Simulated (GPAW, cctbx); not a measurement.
# How far are the atoms of BaCuSCl from free atoms?

Question: by how much does bonding change the X-ray structure factors of BaCuSCl, how firmly does DFT give the change, and what does a routine refinement make of it?

The start was made by putting kin elements into a known structure type; the compound need not exist, or be stable, in this form. All numbers below are calculated.

### 1. Relax the structure

The density hangs on the geometry, so cell and atoms are relaxed first, with the symmetry held. The cutoff is set higher than for the density because stress converges slowly with plane waves.

Settings: GPAW 26.7.0, PBE, 570 eV, 3×3×2 k-points (along the axes of the calculation cell), Fermi–Dirac width 0.05 eV, BFGS to 0.03 eV/Å.

```text
cell
1.0
     4.472000000    0.000000000    0.000000000
     0.000000000    4.472000000    0.000000000
     0.000000000    0.000000000    9.559000000
Ba Cu Cl S
2 2 2 2
Direct
0.500000000 0.000000000 0.178100000
0.000000000 0.500000000 0.821900000
0.000000000 0.000000000 0.500000000
0.500000000 0.500000000 0.500000000
0.000000000 0.000000000 0.000000000
0.500000000 0.500000000 0.000000000
0.500000000 0.000000000 0.643700000
0.000000000 0.500000000 0.356300000
```

```console
$ OMP_NUM_THREADS=1 mpirun -n 4 gpaw python run.py > gpaw.log
```

```text
BFGS:    0      -32.444281        3.533457
BFGS:    1      -32.787891        2.948397
BFGS:    2      -33.471554        1.359054
BFGS:    3      -33.712518        0.695056
...
BFGS:   15      -33.916559        0.119623
BFGS:   16      -33.921428        0.087908
BFGS:   17      -33.922599        0.008267
cell  4.6347 4.6347 9.0960  90.00 90.00 90.00
volume 195.390 A^3, largest force 0.009 eV/A, largest stress 0.03 GPa
```

After 17 steps the volume has changed by +2.2 % and the energy by -1.478 eV; the largest stress left is 0.03 GPa. It took 3.4 min on 4 cores of Intel(R) Xeon(R) CPU @ 2.80GHz (Skylake/Cascade Lake) (shared host), peak memory 1.4 GiB.

Relaxed structure: P4/nmm (no. 129, origin choice 1), a = 4.6347 Å, b = 4.6347 Å, c = 9.0960 Å, α = 90.00°, β = 90.00°, γ = 90.00°.

| atom | mult. | x | y | z |
| --- | --- | --- | --- | --- |
| Ba1 | 2 | 1/2 | 0 | 0.2208 |
| Cu1 | 2 | 0 | 0 | 1/2 |
| Cl1 | 2 | 0 | 0 | 0 |
| S1 | 2 | 1/2 | 0 | 0.5997 |

### 2. The all-electron density

X-rays see the whole electron density, so the PAW density is rebuilt with its core regions. Subtracting spherical free atoms from the same code cancels the cores and leaves the deformation density Δρ, the part due to bonding.

Settings: PBE, 450 eV, 4×4×2 k-points (along the axes of the calculation cell), Fermi–Dirac width 0.05 eV; primitive cell of 8 atoms.

```console
$ OMP_NUM_THREADS=1 mpirun -n 4 gpaw python run.py > gpaw.log
```

```text
|iter:   1|       0s |  -35.349506 | +0.27 |       |
|iter:   2|       1s |  -35.017508 | -1.11 | -1.19 |
|iter:   3|       2s |  -35.362458 | -0.48 | -1.25 |
...
|iter:   9|       9s |  -33.800437c| -6.05 | -3.79 |
|iter:  10|      10s |  -33.800435c| -6.73 | -4.21c|
|iter:  11|      11s |  -33.800436c| -7.45c| -4.76c|
```

```text
grid (48, 48, 90)  electrons 236.000  moved by bonding 1.441 e
deformation density beyond 0.5 A of the nuclei: max 0.070, min -0.105 e/A^3
atom        x       y       z   Voronoi charge  moment
Ba1    0.5000  0.0000  0.2208      0.144       0.00
Ba2    0.0000  0.5000  0.7792      0.144       0.00
Cu3    0.0000  0.0000  0.5000      0.192       0.00
Cu4    0.5000  0.5000  0.5000      0.192       0.00
Cl5    0.0000  0.0000  0.0000     -0.088       0.00
Cl6    0.5000  0.5000  0.0000     -0.088       0.00
S 7    0.5000  0.0000  0.5997     -0.248       0.00
S 8    0.0000  0.5000  0.4003     -0.248       0.00
mean inner potential of superposed free atoms 16.037 V
total magnetic moment 0.000 muB
```

Deformation density in a plane through the shortest contact of the Cu atom at the origin, in 0.01 e/Å³ (clipped at ±99); x from -1.6 to 4.1 Å, y from 2.4 down to -2.4 Å:

```text
  6   5   2   1  -1  -2  -2  -2  -2  -1  -1  -1  -1  -1  -1  -1
  .   3   3   2   0  -1  -2  -2  -2  -1  -1  -1  -1  -1  -1  -1
  .  -2   3   2   0  -1  -1  -1  -1   0   0   0   0   0  -1  -1
 -2   2   5   2   0   0   0   0   1   2   2   3   2   1   0  -1
  4   5   3  -2  -3  -1   0   1   3   3   3   5   5   3   1  -1
  3   2  -2 -10   . -10  -5   1   4   1  -2   .   3   3   2   0
  1   0  -3 -11   .   .  -9   1   5   0   .   .  -3   2   3   1
  0   0   0  -3   . -10  -5   1   5   3  -1   .  -1   4   4   1
 -1   0   0   0  -1   0   0   1   3   4   4   3   5   5   1  -2
 -1  -1  -1   0   0   0   0   0   1   2   3   4   4   1  -7  -7
 -1  -2  -1  -1  -1  -1  -1  -1   0   0   1   1   1  -1  -8   .
 -1  -2  -2  -2  -1  -1   0   1   0   0   0   0   0   0  -2   .
 -1  -2  -2  -2  -1   1   2   1   0   1   0  -1   0   0   0  -1
```

Atoms in or within 0.15 Å of the plane: Cu (0.0, 0.0), S (2.5, 0.0) Å. Dots mark points within about 0.45 Å of a nucleus; large values next to them are atomic features.

S gains most (-0.25 e) and Cu loses most (+0.19 e), which isn't the order of electronegativity: valence and coordination count too, and Voronoi cells cut space at the midplane whatever the atoms' sizes. Such charges fall far short of formal ones, since overlapping free atoms already put density on their neighbours. Along the shortest contact from the Cu atom at the map's origin, Cu–S at 2.49 Å, Δρ is +0.04 e/Å³ at the midpoint and highest, +0.05, 1.43 Å from Cu (points within 0.5 Å of a nucleus left out): little piles up between the atoms. At the midpoints of other shortest contacts it is +0.02 (Ba–Cl, 3.07 Å), 0.00 (Cu–Cu, 3.28 Å) and -0.01 (Cl–Cl, 3.28 Å) e/Å³. Point values carry grid noise of about 0.01 e/Å³. The run needed 11 iterations, 21 s.

### 3. Structure factors

The Fourier components of Δρ, added to those of the free atoms, give the static X-ray structure factors; the Mott–Bethe relation turns them into the Fourier components V of the potential that fast electrons feel.

```text
static structure factors of the conventional cell: F in electrons, V (Mott-Bethe) in volts
   h  k  l      d  |F| table  |F| free   |F| DFT   change   |V| free  |V| DFT  change %
   0  0  1  9.0960    29.039    28.994    28.938   -0.056     0.910    1.019     12.0
   0  0  2  4.5480     2.140     2.365     1.958   -0.408     0.075    0.273    262.2
   1  0  1  4.1295    81.938    82.029    81.991   -0.039     3.731    3.746      0.4
   1  1  0  3.2772    42.799    43.022    43.303    0.282     2.262    2.191     -3.1
   1  0  2  3.2461    57.848    57.879    58.190    0.311     3.152    3.075     -2.4
   1  1  1  3.0832    20.883    20.630    19.888   -0.742     0.467    0.301    -35.5
   0  0  3  3.0320    65.178    64.934    64.327   -0.607     1.726    1.856      7.6
   1  1  2  2.6588   150.190   149.947   150.016    0.068     6.065    6.054     -0.2
   1  0  3  2.5373    97.614    97.671    97.657   -0.013     4.264    4.266      0.0
   2  0  0  2.3173   177.537   177.339   177.272   -0.067     7.390    7.398      0.1
   0  0  4  2.2740   115.657   115.374   115.184   -0.190     4.121    4.144      0.6
   2  0  1  2.2456    24.038    23.699    23.428   -0.271     0.682    0.714      4.7
   1  1  3  2.2256    15.987    16.366    16.667    0.301     0.996    0.961     -3.5
   2  0  2  2.0648     6.312     6.648     6.820    0.171     0.413    0.430      4.2
```

The largest X-ray change is -0.74 e on 111, 3.6 % of |F|. For electrons V goes as (Z − F)/g², so a change of F counts against Z − F, which is small at low angle and wherever the atoms' terms cancel: |V| of 111 moves by -35.5 % (0.47 to 0.30 V) against -3.6 % in |F|. The last three rows still change by up to 0.30 e; the table stops while the angles are still low. The tabulated Hartree–Fock atoms differ from the free DFT atoms by up to 0.38 e, so the choice of reference atom matters too.

### 4. The functional ladder

The same geometry is run with other functionals, to see whether the bonding signal is larger than the spread between approximations. Free atoms are LDA for LDA and PBE otherwise. Any other changed setting is in the row's label.

```
 run  ΔF 111 (e)  ΔF 003 (e)  ΔF 002 (e)  q(S) (e)  moved (e)  time
 PBE      -0.742      -0.607      -0.408    -0.248      1.441  21 s
 LDA      -0.681      -0.554      -0.379    -0.227      1.347  21 s
RPBE      -0.775      -0.632      -0.441    -0.266      1.585  21 s
```

At the base's settings ΔF(111) spans -0.775 to -0.681 e, a spread of 13 % of the PBE value; over the three listed reflections the spread is at most 15 %, so sign and size hold across the functionals. Times are from shared hosts.

### 5. What a spherical-atom refinement makes of it

Routine crystallography fits spherical atoms. To see the bias, intensities are simulated from tabulated atoms plus the DFT change ΔF, so that bonding alone can misfit (12616 reflections of the full sphere, merged to the counts below, to 0.4 Å, 0.5 % proportional noise plus counting noise, assumed isotropic U as listed, Δρ smeared by the mean U) and refined with cctbx over different ranges.

```
                    range  data      R1  GooF  U Ba1 (true 0.0045)  U Cu1 (true 0.0058)  U Cl1 (true 0.0069)  U S1 (true 0.007)  largest shift (Å)  Δρ max, min (e/Å³)
                 all data   989  0.0039  0.96               0.0045               0.0058               0.0069             0.0070             0.0002         0.30, -0.43
 low resolution, d > 0.84   131  0.0025  1.07               0.0044               0.0057               0.0069             0.0069             0.0000         0.09, -0.11
     high order, d < 0.75   812  0.0046  0.95               0.0045               0.0058               0.0069             0.0070             0.0003         0.31, -0.32
occupancies free, d > 0.7   212  0.0025  0.98               0.0045               0.0057               0.0069             0.0070             0.0001         0.11, -0.15
```

With all data GooF is 0.96, so at this noise the bonding hardly shows; the top residual peak lies 1.26 Å from Ba and 2.51 Å from Cl. No U is off by more than 3 s.u. at low resolution. With Ba1 held at 1 and the scale free, the other occupancies refine to Cu1 0.997(0.001), Cl1 1.000(0.002) and S1 1.001(0.002), on sites that are all full: they absorb part of the misfit, and only ratios to the fixed site mean anything.

### 6. Answer

Bonding moves 1.44 e in the primitive cell of BaCuSCl and changes the structure factors of the conventional cell in the table above by at most 0.74 e (111, 3.6 %). The shortest bond, Cu–S, has Δρ = +0.04 e/Å³ at its midpoint. At the base's settings ΔF(111) spans -0.775 to -0.681 e, a spread of 13 % of the PBE value; over the three listed reflections the spread is at most 15 %, so sign and size hold across the functionals. With all data GooF is 0.96, so at this noise the bonding hardly shows. Limits: static density, frozen cores, no spin–orbit coupling; no Hubbard U on Cu.

[Outputs are excerpts: Python notices, other lines and further rows are left out; steps that failed or that the build refused (PBEsol, TPSS) are not shown.]

[Logs are printed without paths, hosts, clocks, repeated set-up lines and the standing remarks that a program may print on its own settings, such as how far it seeks lower states.]
